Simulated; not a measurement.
The system is Co(0001).

The cell holds 6 atoms: 6 Co. Cell: a = 2.510 Å, b = 2.510 Å, c = 28.178 Å, α = 90.0°, β = 90.0°, γ = 60.0°. Vacuum lies along c.

```xyz
6
Lattice="2.5100 0.0000 0.0000 1.2550 2.1737 0.0000 0.0000 0.0000 28.1780" Properties=species:S:1:pos:R:3
Co    2.5100    1.4491    9.0000
Co    0.0000    0.0000   11.0356
Co    2.5100    1.4491   13.0712
Co    0.0000    0.0000   15.1068
Co    2.5100    1.4491   17.1424
Co    0.0000    0.0000   19.1780
```

Computed with an electronic-structure code: plane-wave DFT, LDA, built-in PAW. Settings: cutoff 420 eV, 24×24×1 k-mesh, Fermi-Dirac occupations, smearing width 0.1 eV, collinear spin, metal Co, face 0001, 6 layers, starting moments 1.7 1.7 1.7 1.7 1.7 1.7 μB. The run is spin-polarised. The atoms are held at bulk positions with the tabulated experimental lattice constant.

Running mean over 2.03561 Å of the planar mean; the ramp of the sawtooth is left out.

**Question.** What does the calculation give for the electron's electrostatic potential energy less the Fermi level against z?

In the vacuum the potential turns flat, and its height over the Fermi level, 5.33 eV, is the work function of the face beside that plateau.

Electron's electrostatic potential energy less the Fermi level against z:

z (Å), electron's electrostatic potential energy less the Fermi level (eV) and a bar from the least value:
```
        4        5.3 ##############################
        5        5.3 ##############################
        6        5.3 ##############################
        7        4.6 #############################
        8       -3.1 ##############
        9      -10.0 
       10      -10.2 
       11      -10.2 
       12      -10.2 
       13      -10.2 
       14      -10.2 
       15      -10.2 
       16      -10.2 
       17      -10.2 
       18      -10.2 
       19      -10.1 
       20       -5.2 ##########
       21        4.1 ############################
       22        5.2 ##############################
       23        5.3 ##############################
       24        5.3 ##############################
       25        5.3 ##############################
```

Measured cost of this study's runs, whether or not they are used above (LDA, spin-polarised, Co, 6 atoms, k-mesh 24×24×1, cutoff 420 eV), all on 4 threads of Arm Neoverse V1, shared host:

| run | runs | wall time |
| --- | --- | --- |
| SCF | 8 | 99 s to 1.8 min each |
| SCF (altered settings) | 1 | 97 s |

[Logs are printed without paths, hosts, clocks, repeated set-up lines and the standing remarks that a program may print on its own settings, such as how far it seeks lower states.]

[Hosts, paths, dates, database ids (printed as entryN), source tags and the programs' standing remarks are cut or masked in the printed files.]

[Maps of the electrostatic potential energy from the program leave out the sawtooth potential of an applied field or a dipole correction, so their vacuum need not be flat; planar profiles and work functions include it.]
